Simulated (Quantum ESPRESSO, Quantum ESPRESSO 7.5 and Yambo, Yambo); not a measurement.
**Quasiparticle gap of SnO2 (1T monolayer) in Yambo**

How does a plane-wave GW calculation on SnO2 (1T monolayer) run from the first input to the gap?

Main program and level: Quantum ESPRESSO 7.5 and Yambo 5.3.0; PBE and many-body steps on it, plane waves.

Most raw output is cut from this account.

**1. Starting point**

The cell holds 3 atoms: 1 Sn and 2 O. Cell: a = 3.235 Å, b = 3.235 Å, c = 14.000 Å, α = 90.0°, β = 90.0°, γ = 120.0°. Vacuum lies along c.

The structure was relaxed with PBE. The runs that relaxed it are not among those shown.

**2. Ground state**

This step: Quantum ESPRESSO 7.5; DFT, PBE, plane waves, norm-conserving pseudopotentials.

The ground-state density comes first.

Contents of pw.in:

```
&control
  calculation = 'scf'
  prefix = 'x'
  outdir = 'o'
  pseudo_dir = 'pseudo'
/
&system
  ibrav = 0
  nat = 3
  ntyp = 2
  ecutwfc = 84.0
  nbnd = 22
  force_symmorphic = .true.
/
&electrons
  conv_thr = 1e-10
  electron_maxstep = 80
  mixing_beta = 0.5
/
ATOMIC_SPECIES
  Sn 118.71 Sn.upf
  O 15.999 O.upf
CELL_PARAMETERS angstrom
  3.2351334295 0.0000000001 0.0000000000
  -1.6175667149 2.8017077345 0.0000000000
  0.0000000000 0.0000000000 14.0000000000
ATOMIC_POSITIONS crystal
  Sn 0.0000000000 0.0000000000 0.5000000000
  O 0.3333333333 0.6666666667 0.5723436290
  O 0.6666666667 0.3333333333 0.4276563710
K_POINTS automatic
  12 12 1 0 0 0
```

Command:

```bash
$ OMP_NUM_THREADS=1 mpirun -n 4 pw.x -nk 4 -in pw.in > pw.out
```

Run time: 23 s. Hardware: 4 MPI ranks of Arm Neoverse V1, shared host; peak memory 0.49 GiB.

This step gave:

```
total energy               : -6929.2592 eV
gap                        : 2.552 eV
k of the valence top       : 0.25, 0.25, 0
k of the conduction bottom : 0, 0, 0
least direct gap           : 3.088 eV
```

The gap is indirect, with the least direct gap 0.54 eV higher.

**3. Bands along the symmetry lines**

Levels along a band path, at the cheap level, show where the edges lie and whether the meshes to come will hold them.

Contents of pw.in:

```
&control
  calculation = 'bands'
  prefix = 'x'
  outdir = 'o'
  pseudo_dir = 'pseudo'
/
&system
  ibrav = 0
  nat = 3
  ntyp = 2
  ecutwfc = 84.0
  nbnd = 23
  force_symmorphic = .true.
/
&electrons
  conv_thr = 1e-9
  electron_maxstep = 80
  diago_full_acc = .true.
  diago_thr_init = 5e-6
/
ATOMIC_SPECIES
  Sn 118.71 Sn.upf
  O 15.999 O.upf
CELL_PARAMETERS angstrom
  3.2351334295 0.0000000001 0.0000000000
  -1.6175667149 2.8017077345 0.0000000000
  0.0000000000 0.0000000000 14.0000000000
ATOMIC_POSITIONS crystal
  Sn 0.0000000000 0.0000000000 0.5000000000
  O 0.3333333333 0.6666666667 0.5723436290
  O 0.6666666667 0.3333333333 0.4276563710
K_POINTS crystal
  25
  0.00000000 0.00000000 0.00000000 1
  0.06250000 0.00000000 0.00000000 1
  0.12500000 0.00000000 0.00000000 1
  0.18750000 0.00000000 0.00000000 1
  0.25000000 0.00000000 0.00000000 1
  0.31250000 0.00000000 0.00000000 1
  0.37500000 0.00000000 0.00000000 1
  0.43750000 0.00000000 0.00000000 1
  0.50000000 0.00000000 0.00000000 1
  0.47916667 0.04166667 0.00000000 1
  0.45833333 0.08333333 0.00000000 1
  0.43750000 0.12500000 0.00000000 1
  0.41666666 0.16666666 0.00000000 1
  0.39583333 0.20833333 0.00000000 1
  0.37500000 0.25000000 0.00000000 1
  0.35416666 0.29166666 0.00000000 1
  0.33333333 0.33333333 0.00000000 1
  0.29166666 0.29166666 0.00000000 1
  0.25000000 0.25000000 0.00000000 1
  0.20833333 0.20833333 0.00000000 1
  0.16666666 0.16666666 0.00000000 1
  0.12500000 0.12500000 0.00000000 1
  0.08333333 0.08333333 0.00000000 1
  0.04166667 0.04166667 0.00000000 1
  0.00000000 0.00000000 0.00000000 1
```

It took 7.4 s on 4 MPI ranks; peak memory 0.37 GiB; 29 s of CPU time.

This step gave:

| Quantity | Value |
| --- | --- |
| gap | 2.552 eV |
| k of the valence top | 0.25, 0.25, 0 |
| k of the conduction bottom | 0, 0, 0 |
| least direct gap | 3.088 eV |

The gap is 2.552 eV, as in the run before at this level.

The electronic bands at the labelled points (eV, zero at the top of the highest filled band):

```
  point  band 14  band 15  band 16  band 17  band 18  band 19  band 20  band 21
      Γ    -1.16    -0.75    -0.75    -0.54     2.55     5.74     7.97     8.37
halfway    -2.14    -1.24    -0.46    -0.14     4.48     7.06     8.76     9.55
      M    -2.84    -1.12    -0.40    -0.13     5.31     7.41    10.35    11.47
halfway    -3.23    -1.72    -0.36    -0.05     5.74     8.32    10.28    11.42
      K    -3.47    -2.51    -0.14    -0.14     6.14     9.76    10.25    10.25
halfway    -2.40    -1.17    -0.66    -0.08     4.89     7.68     8.68     9.79
      Γ    -1.16    -0.75    -0.75    -0.54     2.55     5.74     7.97     8.37
```

**4. Empty states on the mesh, 9×9×1 mesh, 263 bands**

The sums over transitions need many empty states on a uniform mesh; this step solves for them.

Contents of pw.in:

```
&control
  calculation = 'nscf'
  prefix = 'x'
  outdir = 'o'
  pseudo_dir = 'pseudo'
/
&system
  ibrav = 0
  nat = 3
  ntyp = 2
  ecutwfc = 84.0
  nbnd = 263
  force_symmorphic = .true.
/
&electrons
  conv_thr = 1e-9
  electron_maxstep = 80
  diago_full_acc = .true.
  diago_thr_init = 5e-6
/
ATOMIC_SPECIES
  Sn 118.71 Sn.upf
  O 15.999 O.upf
CELL_PARAMETERS angstrom
  3.2351334295 0.0000000001 0.0000000000
  -1.6175667149 2.8017077345 0.0000000000
  0.0000000000 0.0000000000 14.0000000000
ATOMIC_POSITIONS crystal
  Sn 0.0000000000 0.0000000000 0.5000000000
  O 0.3333333333 0.6666666667 0.5723436290
  O 0.6666666667 0.3333333333 0.4276563710
K_POINTS automatic
  9 9 1 0 0 0
```

The job ended after 1.7 min (4 MPI ranks; peak memory 1.2 GiB; 6.8 min of CPU time).

This step gave:

```
gap                                                           : 2.556 eV
k of the valence top                                          : 0.2222, 0.2222, 0
k of the conduction bottom                                    : 0, 0, 0
least direct gap                                              : 3.088 eV
k points computed                                             : 12
lowest point of the top converged band, above the valence top : 88.8701 eV
```

On this mesh the gap is 2.556 eV.

**5. Conversion and set-up**

This step: Yambo 5.3.0; conversion and set-up on PBE, plane waves, norm-conserving pseudopotentials.

The states are converted to the many-body program's format and the q mesh is built.

Command:

```bash
$ (cd o/x.save; p2y > p2y.log; mv SAVE ../..); yambo > setup.log
```

**6. Screening and self-energy, 9×9×1 mesh, 131 bands, screening to 142.9 eV**

G0W0 replaces the xc potential by the self-energy, built once from these orbitals. Only a window of levels is corrected, while the sums run over the empty bands that the input names.

This step: G0W0 on PBE, plane waves, norm-conserving pseudopotentials.

Contents of gw2.in:

```
HF_and_locXC
gw0
dyson
ppa
em1d
rim_cut
rim_w
RandQpts= 3000000
RandGvec= 100 RL
CUTGeo= "slab z"
RandGvecW= 9 RL
EXXRLvcs= 84 Ry
VXCRLvcs= 336 Ry
Chimod= "HARTREE"
% BndsRnXp
 1 | 131 |
%
NGsBlkXp= 10.5 Ry
% LongDrXp
 1 | 1 | 0 |
%
% GbndRnge
 1 | 131 |
%
DysSolver= "n"
ExtendOut
PPAPntXp= 27.21138 eV
% QPkrange
 10 | 10 | 16 | 19 |
 1 | 1 | 16 | 19 |
%
```

Command:

```bash
$ OMP_NUM_THREADS=1 mpirun -n 4 yambo -F gw2.in -J gw2 -C gw2 > gw2.log
```

This step gave:

* G0W0 gap on the points computed: 4.873 eV
* starting gap on the mesh: 2.556 eV
* k of the valence top: 0.2222, 0.2222, 0
* k of the conduction bottom: 0, 0, 0
* least direct G0W0 gap on the computed points: 5.487 eV
* Z at the valence top: 0.7747
* Z at the conduction bottom: 0.8300

The gap on the mesh goes from 2.56 eV to 4.87 eV, a correction of +2.32 eV.

Limits: finite bands, cutoff and mesh; no spin-orbit coupling. v1 is the top filled band, c1 the lowest empty one. Levels before and after the correction, in eV, zero at the valence-band top of each column:

```csv
,conduction bottom,valence top
Kohn-Sham,2.56,0.00
G0W0,4.87,0.00
```

```
                        level  energy (eV)
Kohn-Sham                Γ v2       -0.741
Kohn-Sham                Γ v1       -0.532
Kohn-Sham                Γ c1        2.556
Kohn-Sham                Γ c2        5.740
Kohn-Sham  (0.222 0.222 0) v2       -0.530
Kohn-Sham  (0.222 0.222 0) v1        0.000
Kohn-Sham  (0.222 0.222 0) c1        5.569
Kohn-Sham  (0.222 0.222 0) c2        8.566
     G0W0                Γ v2       -0.613
     G0W0                Γ v1       -0.715
     G0W0                Γ c1        4.873
     G0W0                Γ c2        7.992
     G0W0  (0.222 0.222 0) v2       -0.563
     G0W0  (0.222 0.222 0) v1        0.000
     G0W0  (0.222 0.222 0) c1        8.736
     G0W0  (0.222 0.222 0) c2       10.997
```

**7. Where the time went**

Times are wall times on the hardware named with each run, good to a factor of about two.

```csv
step,time,memory (GiB)
ground state,23 s,0.49
bands along the symmetry lines,7.4 s,0.37
empty states on the mesh,1.7 min,1.2
```

**8. Outcome**

```yaml
pbe_gap: 2.55 eV, indirect
g0w0_gap_on_the_mesh: 4.87 eV
gw_settings: 9×9×1 mesh, 131 bands, screening to 142.9 eV, Godby-Needs plasmon pole
known_limits: not at the basis limit; no spin-orbit coupling
```

G0W0 moves the gap on the mesh from 2.56 eV to 4.87 eV (+2.32 eV), with Z of 0.77 and 0.83 at the edges. Only 2 of the mesh's irreducible points were corrected, so a valley elsewhere could overtake. The dearest step here is «screening and self-energy». Bands and cutoff are finite, so the gap is not at the basis limit. The miss can reach some tenths of an eV and take either sign; the mesh is an error of its own. In the G0W0 run levels were corrected at 2 k points alone, so a gap called «on the mesh» is the least over those, and an edge elsewhere would be missed. The many-body steps are scalar-relativistic: spin-orbit coupling is not in them.

[Paths, hosts, dates, memory and timing lines, banners, echoed tables and standing remarks are left out of the program output.]

[Logs are printed without paths, hosts, clocks, repeated set-up lines and the standing remarks that a program may print on its own settings, such as how far it seeks lower states.]

[Runs of the session that timed out or met a known fault of the program may be left out.]

[Hosts, paths, dates, database ids (printed as entryN), source tags and the programs' standing remarks are cut or masked in the printed files.]
